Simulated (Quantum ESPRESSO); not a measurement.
# OCH3 on Zr(0001), fcc start, 2x2 cell: photoemission fingerprints, part 7 of 8

Aim: how the adsorbate changes the work function, the valence spectrum and the core levels in OCH3 on Zr(0001), fcc start, 2x2 cell.

Quantum ESPRESSO 7.5; DFT, PBE, plane waves, ultrasoft GBRV pseudopotentials, scalar-relativistic.

So far, work function, upper face (eV): step 3 (the clean face: planar potential) 4.16; step 7 (21 atoms, operation self-consistent run) 3.06.

**9. Bands by layer**

The bands are solved at chosen points on the fixed potential, and their plane-wave coefficients give each state's weight in the small cell's zone.

bands.in reads:

```
&control
  calculation = 'bands'
  prefix = 'pes'
  outdir = './tmp'
  pseudo_dir = './pp'
  verbosity = 'high'
  tefield = .true.
  dipfield = .true.
/
&system
  ibrav = 0
  nat = 21
  ntyp = 4
  ecutwfc = 40.0
  ecutrho = 200.0
  occupations = 'smearing'
  nbnd = 129
  smearing = 'fd'
  degauss = 0.00367
  edir = 3
  emaxpos = 0.98
  eopreg = 0.04
  eamp = 0.0
/
&electrons
  conv_thr = 1.3e-07
  mixing_beta = 0.3
  electron_maxstep = 120
  mixing_mode = 'local-TF'
  diago_full_acc = .true.
/
ATOMIC_SPECIES
H 1.0080 h_pbe_v1.4.uspp.F.UPF
C 12.0110 c_pbe_v1.2.uspp.F.UPF
O 15.9990 o_pbe_v1.2.uspp.F.UPF
Zr 91.2240 zr_pbe_v1.uspp.F.UPF
CELL_PARAMETERS angstrom
 6.460000090 0.000000000 0.000000000
 3.230000050 5.594521580 0.000000000
 0.000000000 0.000000000 25.704999290
ATOMIC_POSITIONS crystal
H 0.330244750 0.166197910 0.708307320
H 0.008171340 0.328564940 0.708426440
H 0.167623500 0.005705220 0.708369400
C 0.169683220 0.166242800 0.694700980
O 0.168370590 0.166641670 0.638543670
Zr -0.001438840 -0.001561550 0.592339730
Zr 0.503677040 -0.001775760 0.592243460
Zr -0.001706730 0.503322280 0.592293550
Zr 0.500132260 0.500002080 0.591788740
Zr 0.833302080 0.333333950 0.494126720
Zr 0.333318620 0.333345510 0.494112890
Zr 0.833340820 0.833330580 0.493725330
Zr 0.333332740 0.833314900 0.494119560
Zr 0.000000000 0.000000000 0.392336120
Zr 0.500000000 0.000000000 0.392336120
Zr 0.000000000 0.500000000 0.392336120
Zr 0.500000000 0.500000000 0.392336120
Zr 0.833333330 0.333333330 0.291772030
Zr 0.333333330 0.333333330 0.291772030
Zr 0.833333330 0.833333330 0.291772030
Zr 0.333333330 0.833333330 0.291772030
K_POINTS crystal
37
 0.33333333 -0.33333333 0.00000000 1
 0.25000000 -0.37500000 0.00000000 1
 0.16666667 -0.41666667 0.00000000 1
 0.08333333 -0.45833333 0.00000000 1
 0.00000000 0.50000000 0.00000000 1
 -0.08333333 0.45833333 0.00000000 1
 ! [... 29 more points ...]
 0.25000000 0.50000000 0.00000000 1
 0.29166667 -0.41666667 0.00000000 1
```

Started as:

```sh
$ OMP_NUM_THREADS=1 mpirun -n 4 pw.x -nk 4 -in bands.in > bands.out
```

Log:

```text
[banner, memory and clock lines left out]
Program PWSCF v.7.5 starts

          URL

     Presently no symmetry can be used with electric field

     Atomic positions and unit cell read from directory:
     ./tmp/pes.save/

     G-vector sticks info

     bravais-lattice index     =            0
     lattice parameter (alat)  =      12.2076  a.u.
     unit-cell volume          =    6269.1646 (a.u.)^3
     number of atoms/cell      =           21
     number of atomic types    =            4
     number of electrons       =       205.00
     number of Kohn-Sham states=          129
     kinetic-energy cutoff     =      40.0000  Ry
     charge density cutoff     =     200.0000  Ry
     Exchange-correlation= SLA  PW   PBE  PBE
                           (   1   4   3   4   0   0   0)

     celldm(1)=  12.207631  celldm(2)=   0.000000  celldm(3)=   0.000000
     celldm(4)=   0.000000  celldm(5)=   0.000000  celldm(6)=   0.000000

     crystal axes: (cart. coord. in units of alat)
               a(1) = (   1.000000   0.000000   0.000000 )
               a(2) = (   0.500000   0.866025   0.000000 )
               a(3) = (   0.000000   0.000000   3.979102 )

     reciprocal axes: (cart. coord. in units 2 pi/alat)
               b(1) = (  1.000000 -0.577351  0.000000 )
               b(2) = (  0.000000  1.154701  0.000000 )
               b(3) = (  0.000000  0.000000  0.251313 )

     PseudoPot. # 1 for H  read from file:
     ./pp/h_pbe_v1.4.uspp.F.UPF
     Pseudo is Ultrasoft, Zval =  1.0
     Generated by new atomic code, or converted to UPF format
     Using radial grid of  615 points,  2 beta functions with:
                l(1) =   0
                l(2) =   0
     Q(r) pseudized with  8 coefficients,  rinner =    0.700

     PseudoPot. # 2 for C  read from file:
     ./pp/c_pbe_v1.2.uspp.F.UPF
     Pseudo is Ultrasoft + core correction, Zval =  4.0
     Generated by new atomic code, or converted to UPF format
     Using radial grid of  721 points,  4 beta functions with:
                l(1) =   0
                l(2) =   0
                l(3) =   1
                l(4) =   1
     Q(r) pseudized with  8 coefficients,  rinner =    1.100   1.100   1.100

     PseudoPot. # 3 for O  read from file:
     ./pp/o_pbe_v1.2.uspp.F.UPF
     Pseudo is Ultrasoft + core correction, Zval =  6.0
     Generated by new atomic code, or converted to UPF format
     Using radial grid of  737 points,  5 beta functions with:
                l(1) =   0
                l(2) =   0
                l(3) =   1
                l(4) =   1
                l(5) =   2
     Q(r) pseudized with  8 coefficients,  rinner =    0.900   0.900   0.900
                                                       0.900   0.900

     PseudoPot. # 4 for Zr read from file:
     ./pp/zr_pbe_v1.uspp.F.UPF
     Pseudo is Ultrasoft + core correction, Zval = 12.0
     Generated by new atomic code, or converted to UPF format
     Using radial grid of  887 points,  6 beta functions with:
                l(1) =   0
                l(2) =   0
                l(3) =   1
                l(4) =   1
                l(5) =   2
                l(6) =   2
     Q(r) pseudized with  6 coefficients,  rinner =    1.200   1.200   1.200
                                                       1.200   1.200

     atomic species   valence    mass     pseudopotential
     H                 1.00     1.00800     H ( 1.00)
     C                 4.00    12.01100     C ( 1.00)
     O                 6.00    15.99900     O ( 1.00)
     Zr               12.00    91.22400     Zr( 1.00)

     No symmetry found

                                    s                        frac. trans.

      isym =  1     identity

 cryst.   s( 1) = (     1          0          0      )
                  (     0          1          0      )
                  (     0          0          1      )

 cart.    s( 1) = (  1.0000000  0.0000000  0.0000000 )
                  (  0.0000000  1.0000000  0.0000000 )
                  (  0.0000000  0.0000000  1.0000000 )

   Cartesian axes

     site n.     atom                  positions (alat units)
         1        H      tau(   1) = (   0.4133437   0.1439315   2.8184271  )
         2        H      tau(   2) = (   0.1724538   0.2845455   2.8189011  )
         3        H      tau(   3) = (   0.1704761   0.0049409   2.8186741  )
         4        C      tau(   4) = (   0.2528046   0.1439704   2.7642861  )
         5        O      tau(   5) = (   0.2516914   0.1443159   2.5408304  )
         6        Zr     tau(   6) = (  -0.0022196  -0.0013523   2.3569802  )
         7        Zr     tau(   7) = (   0.5027892  -0.0015379   2.3565971  )
         8        Zr     tau(   8) = (   0.2499544   0.4358897   2.3567965  )
         9        Zr     tau(   9) = (   0.7501333   0.4330143   2.3547878  )
        10        Zr     tau(  10) = (   0.9999691   0.2886755   1.9661806  )
        11        Zr     tau(  11) = (   0.4999914   0.2886855   1.9661256  )
        12        Zr     tau(  12) = (   1.2500061   0.7216851   1.9645834  )
        13        Zr     tau(  13) = (   0.7499902   0.7216715   1.9661521  )
        14        Zr     tau(  14) = (   0.0000000   0.0000000   1.5611454  )
        15        Zr     tau(  15) = (   0.5000000   0.0000000   1.5611454  )
        16        Zr     tau(  16) = (   0.2500000   0.4330125   1.5611454  )
        17        Zr     tau(  17) = (   0.7500000   0.4330125   1.5611454  )
        18        Zr     tau(  18) = (   1.0000000   0.2886750   1.1609907  )
        19        Zr     tau(  19) = (   0.5000000   0.2886750   1.1609907  )
        20        Zr     tau(  20) = (   1.2500000   0.7216875   1.1609907  )
        21        Zr     tau(  21) = (   0.7500000   0.7216875   1.1609907  )

   Crystallographic axes

     site n.     atom                  positions (cryst. coord.)
         1        H      tau(   1) = (  0.3302447  0.1661979  0.7083073  )
         2        H      tau(   2) = (  0.0081713  0.3285649  0.7084264  )
         3        H      tau(   3) = (  0.1676235  0.0057052  0.7083694  )
         4        C      tau(   4) = (  0.1696832  0.1662428  0.6947010  )
         5        O      tau(   5) = (  0.1683706  0.1666417  0.6385437  )
[...]
14        Zr     tau(  14) = (  0.0000000  0.0000000  0.3923361  )
        15        Zr     tau(  15) = (  0.5000000  0.0000000  0.3923361  )
        16        Zr     tau(  16) = ( -0.0000000  0.5000000  0.3923361  )
        17        Zr     tau(  17) = (  0.5000000  0.5000000  0.3923361  )
        18        Zr     tau(  18) = (  0.8333333  0.3333333  0.2917720  )
        19        Zr     tau(  19) = (  0.3333333  0.3333333  0.2917720  )
[...]
k(   30) = (  -0.0714286   0.0000000   0.0000000), wk =   0.0540541
        k(   31) = (   0.0416667   0.0833333   0.0000000), wk =   0.0540541
        k(   32) = (   0.0833333   0.1666667   0.0000000), wk =   0.0540541
        k(   33) = (   0.1250000   0.2500000   0.0000000), wk =   0.0540541
        k(   34) = (   0.1666667   0.3333333   0.0000000), wk =   0.0540541
        k(   35) = (   0.2083333   0.4166667   0.0000000), wk =   0.0540541
        k(   36) = (   0.2500000   0.5000000   0.0000000), wk =   0.0540541
        k(   37) = (   0.2916667  -0.4166667   0.0000000), wk =   0.0540541

     Dense  grid:   299607 G-vectors     FFT dimensions: (  60,  60, 225)

     Smooth grid:   214293 G-vectors     FFT dimensions: (  50,  50, 200)

     Dynamical RAM for                 wfc:      52.72 MB

     Dynamical RAM for     wfc (w. buffer):      52.72 MB

     Dynamical RAM for           str. fact:      18.29 MB

     Dynamical RAM for           local pot:       0.00 MB

     Dynamical RAM for          nlocal pot:     128.73 MB

     Dynamical RAM for                qrad:       4.54 MB

     Dynamical RAM for          rho,v,vnew:      32.25 MB

     Dynamical RAM for           G-vectors:      18.78 MB

     Dynamical RAM for          h,s,v(r/c):       3.05 MB

     Dynamical RAM for          <psi|beta>:       0.62 MB

     Dynamical RAM for                 psi:     105.43 MB

     Dynamical RAM for                hpsi:     105.43 MB

     Dynamical RAM for                spsi:     105.43 MB

     Dynamical RAM for      wfcinit/wfcrot:     105.82 MB

     Dynamical RAM for           addusdens:     234.29 MB

     Check: negative core charge=   -0.000001

     The potential is recalculated from file :
     ./tmp/pes.save/charge-density

     negative rho (up, down):  9.676E-01 0.000E+00

     Adding external electric field

     Computed dipole along edir(3) :
        Elec. dipole         -0.8568 Ry au,         -2.1777 Debye
        Ion. dipole          -0.8559 Ry au,         -2.1756 Debye
        Dipole                0.4270 Ry au,          1.0852 Debye
        Dipole field          0.0009 Ry au,

        Potential amp.       -0.0798 Ry
        Total length         46.6324 bohr

     Starting wfcs are  219 randomized atomic wfcs

     Band Structure Calculation
     Davidson diagonalization with overlap

     Computing kpt #:     1  of    10 on this pool

     Computing kpt #:     2  of    10 on this pool

     Computing kpt #:     3  of    10 on this pool

     Computing kpt #:     4  of    10 on this pool

     Computing kpt #:     5  of    10 on this pool

     Computing kpt #:     6  of    10 on this pool

     Computing kpt #:     7  of    10 on this pool

     Computing kpt #:     8  of    10 on this pool

     Computing kpt #:     9  of    10 on this pool

     Computing kpt #:    10  of    10 on this pool

     ethr =  6.34E-11,  avg # of iterations = 44.8

     End of band structure calculation

          k = 0.3333-0.5774 0.0000 ( 26736 PWs)   bands (ev):

   -45.1112 -45.1110 -45.1037 -45.0805 -45.0776 -45.0644 -45.0532 -45.0038
   -44.7588 -44.7557 -44.7479 -44.7040 -44.6899 -44.6867 -44.6704 -44.6135
   -23.5095 -23.3629 -23.3164 -23.3137 -23.3070 -23.2958 -23.2834 -23.2768
   -23.2736 -23.2664 -23.2355 -23.2255 -23.2083 -23.1920 -23.1917 -23.1895
   -23.1655 -23.1616 -22.9933 -22.9931 -22.9837 -22.9704 -22.9379 -22.9251
   -22.9200 -22.9151 -22.8899 -22.8756 -22.8750 -22.8684 -22.8307 -22.8238
   -22.8230 -22.8114 -22.7147 -22.7118 -22.7024 -22.6380 -22.6082 -22.6026
   -22.5936 -22.5857 -22.5516 -22.5422 -22.5378 -22.5106 -22.5072 -22.5060
   -18.0768  -9.8890  -4.5788  -4.5584  -4.5216  -1.2173  -1.1074   0.5616
     0.5721   0.6124   1.2052   1.2762   1.3055   2.0235   2.0551   2.1003
     2.1587   2.5111   2.5189   2.5368   2.5537   2.5816   2.5822   2.8290
     2.8974   2.9129   2.9476   3.0006   3.0167   3.0603   3.0638   3.0644
     3.1213   3.1392   3.1906   3.4200   3.4332   3.4479   3.4746   3.4986
     3.7504   3.9374   3.9416   4.0245   4.1126   4.1278   4.1329   4.1635
     4.2967   4.3365   4.3994   4.7016   4.7563   4.7714   4.7956   5.3787
     5.3811   5.4478   5.5002   5.5505   5.6844   5.7060   5.7184   5.7571
     5.7991

          k = 0.2500-0.5774 0.0000 ( 26770 PWs)   bands (ev):

[...]
5.8132

          k = 0.1667-0.5774 0.0000 ( 26764 PWs)   bands (ev):

[...]
5.8986

          k = 0.0833-0.5774 0.0000 ( 26752 PWs)   bands (ev):

[...]
5.9906

          k = 0.0000 0.5774 0.0000 ( 26746 PWs)   bands (ev):

[...]
6.0250

          k =-0.0833 0.5774 0.0000 ( 26752 PWs)   bands (ev):

[...]
5.9906

          k =-0.1667 0.5774 0.0000 ( 26764 PWs)   bands (ev):

[...]
5.8986

          k =-0.2500 0.5774 0.0000 ( 26770 PWs)   bands (ev):

[...]
5.8132

          k =-0.3333 0.5774 0.0000 ( 26736 PWs)   bands (ev):

[...]
5.7991

          k =-0.4167 0.5774 0.0000 ( 26742 PWs)   bands (ev):

[...]
5.8595

          k = 0.5000-0.0000 0.0000 ( 26784 PWs)   bands (ev):

[...]
5.9851

          k = 0.4167-0.0000 0.0000 ( 26794 PWs)   bands (ev):

[...]
5.9168

          k = 0.3333 0.0000 0.0000 ( 26794 PWs)   bands (ev):

[...]
5.8374

          k = 0.2500-0.0000 0.0000 ( 26797 PWs)   bands (ev):

[...]
5.8176

          k = 0.1667-0.0000 0.0000 ( 26793 PWs)   bands (ev):

[...]
5.8316

          k = 0.0833 0.0000 0.0000 ( 26841 PWs)   bands (ev):

[...]
5.8866

          k = 0.0000 0.0000 0.0000 ( 26881 PWs)   bands (ev):

[...]
k = 0.0714-0.0412 0.0000 ( 26839 PWs)   bands (ev):

[...]
k = 0.1429-0.0825 0.0000 ( 26807 PWs)   bands (ev):

[...]
k = 0.2143-0.1237 0.0000 ( 26781 PWs)   bands (ev):

[...]
k = 0.2857-0.1650 0.0000 ( 26769 PWs)   bands (ev):

[...]
k = 0.3571-0.2062 0.0000 ( 26773 PWs)   bands (ev):

[...]
k = 0.4286-0.2474 0.0000 ( 26792 PWs)   bands (ev):

[...]
k = 0.5000-0.2887 0.0000 ( 26746 PWs)   bands (ev):

[...]
k =-0.4286 0.2474 0.0000 ( 26792 PWs)   bands (ev):

[...]
k =-0.3571 0.2062 0.0000 ( 26773 PWs)   bands (ev):

[...]
5.9651

          k =-0.2857 0.1650 0.0000 ( 26769 PWs)   bands (ev):

[...]
5.8521

          k =-0.2143 0.1237 0.0000 ( 26781 PWs)   bands (ev):

[...]
5.8247

          k =-0.1429 0.0825 0.0000 ( 26807 PWs)   bands (ev):

[...]
5.8327

          k =-0.0714 0.0412 0.0000 ( 26839 PWs)   bands (ev):

[...]
5.8884

          k = 0.0417 0.0722 0.0000 ( 26841 PWs)   bands (ev):

[...]
5.8843

          k = 0.0833 0.1443 0.0000 ( 26793 PWs)   bands (ev):

[...]
5.8306

          k = 0.1250 0.2165 0.0000 ( 26797 PWs)   bands (ev):

[...]
2.4023   2.6180   2.7893   2.8442   2.9995   3.1078   3.1828   3.2483
     3.5623   3.8316   3.9081   3.9206   4.0620   4.1259   4.1429   4.1840
     4.2695   4.3706   4.4267   4.5235   4.6687   4.7167   4.7634   4.8435
     4.8882   4.9466   4.9628   4.9722   5.0225   5.0401   5.0540   5.0592
     5.1426   5.1809   5.2078   5.2827   5.3181   5.5479   5.5961   5.6879
     5.8172

          k = 0.1667 0.2887 0.0000 ( 26794 PWs)   bands (ev):

   -45.1461 -45.1104 -45.0894 -45.0850 -45.0696 -45.0564 -45.0448 -45.0033
   -44.7946 -44.7339 -44.7283 -44.7141 -44.7043 -44.6730 -44.6665 -44.6118
   -23.6373 -23.4250 -23.3966 -23.3888 -23.3878 -23.3767 -23.3662 -23.3288
[... further rows ...]
```

Run time: 17 min. Hardware: 4 MPI ranks of Arm Neoverse V1, shared host.

A(k,E), total over k along the path and E. Zero: Fermi level.

Ten even steps from '_' (0.0 eV⁻¹) to '@' (12.0 eV⁻¹), each cell a mean:
```
....________::----::..______....::--::......::::::..........
____....::::::::==++====--====++==::......------::::..______
......::::::..::::--**%%@@@@##==--::::--==--::::::::--......
..::::::....::::::--==========--::::::::..........::::--::..
++====--::::..::--==--::::::--==----::::::........::::::==++
..::::----::::----::..........::----..______________..--::..
--------======--..______________..::----::::::::::::::::----
++==::::::::::______________________....::::........::--==++
::--==::........__________________................::--::::::
______::::..__....______________........::::::::::----::____
__________....__......______......____..::--------::________
______________..____............__........__________________
________________..______....____..__..______________________
____________________..______....__..________________________
________________________....____..__________________________
__________________......____....____________________________
______________________......________________________________
____________________________________________________________
____________________________________________________________
____________________________________________________________
____________________________________________________________
____________________________________________________________
```
Columns: k along the path (Å⁻¹) from 0 to 3.07; rows upwards: E (eV) from -7.7 to 2.03.

A(k,E), top over k along the path and E. Zero: Fermi level.

Ten even steps from '0' (0.00 eV⁻¹) to '9' (0.59 eV⁻¹), each cell a mean:
```
111111774211011125422344432111
011134466532223443112444442110
555643334556776555445433456555
443222233555445654334443335654
666532247999999976676555555456
555675556779998765321111112455
333457753111111124553222222233
111112200000000000122111111221
111111111000000001111111122111
000110012100000012111222211100
000000001210001120000111110000
000000000122112100000000000000
000000000001110010000000000000
000000000010001100000000000000
000000000001110000000000000000
888888877766666777777788888888
776666666655555566667667666677
000000000000000000000000000000
000000000000000000000000000000
000000000000000000000000000000
000000000000000000000000000000
000000000000000000000000000000
```
Columns: k along the path (Å⁻¹) from 0 to 3.07; rows upwards: E (eV) from -7.7 to 2.03.

A(k,E), middle over k along the path and E. Zero: Fermi level.

Ten even steps from '_' (0.00 eV⁻¹) to '@' (5.53 eV⁻¹), each cell a mean:
```
....________::----::..______....::--::......::::::..........
____..::::::::::==++==========++++--::..::::::::::::..______
____....::::::::::--**%%@@@@##==--------==------::::::..____
............::::::::====--====--::::::::..........::........
--------::::::::::--::........----::::............::--::::--
..::::::::..::::--::....____....::::..______________..--::..
==----------==--..______________..::----::::::::::::::::--==
**++--::----::______________________..................--++**
--==++--::::::..__________________..................--------
____..::--..__......____________........::::::::::--==::____
________......____....______......____..::--======::________
__________......____............__........__________________
____________....________________..__..______________________
______________....__..______....__..________________________
________________....____....____..__________________________
____________________....____....____________________________
______________________......________________________________
____________________________________________________________
____________________________________________________________
____________________________________________________________
____________________________________________________________
____________________________________________________________
```
Columns: k along the path (Å⁻¹) from 0 to 3.07; rows upwards: E (eV) from -7.7 to 2.03.

(Part 7 of 8 ends here.)

[Logs are printed without paths, hosts, clocks, repeated set-up lines and the standing remarks that a program may print on its own settings, such as how far it seeks lower states.]

[Hosts, paths, dates, database ids (printed as entryN), source tags and the programs' standing remarks are cut or masked in the printed files.]

[Maps of the electrostatic potential energy from the unnamed code leave out the sawtooth potential of an applied field or a dipole correction, so their vacuum need not be flat; work functions include it.]
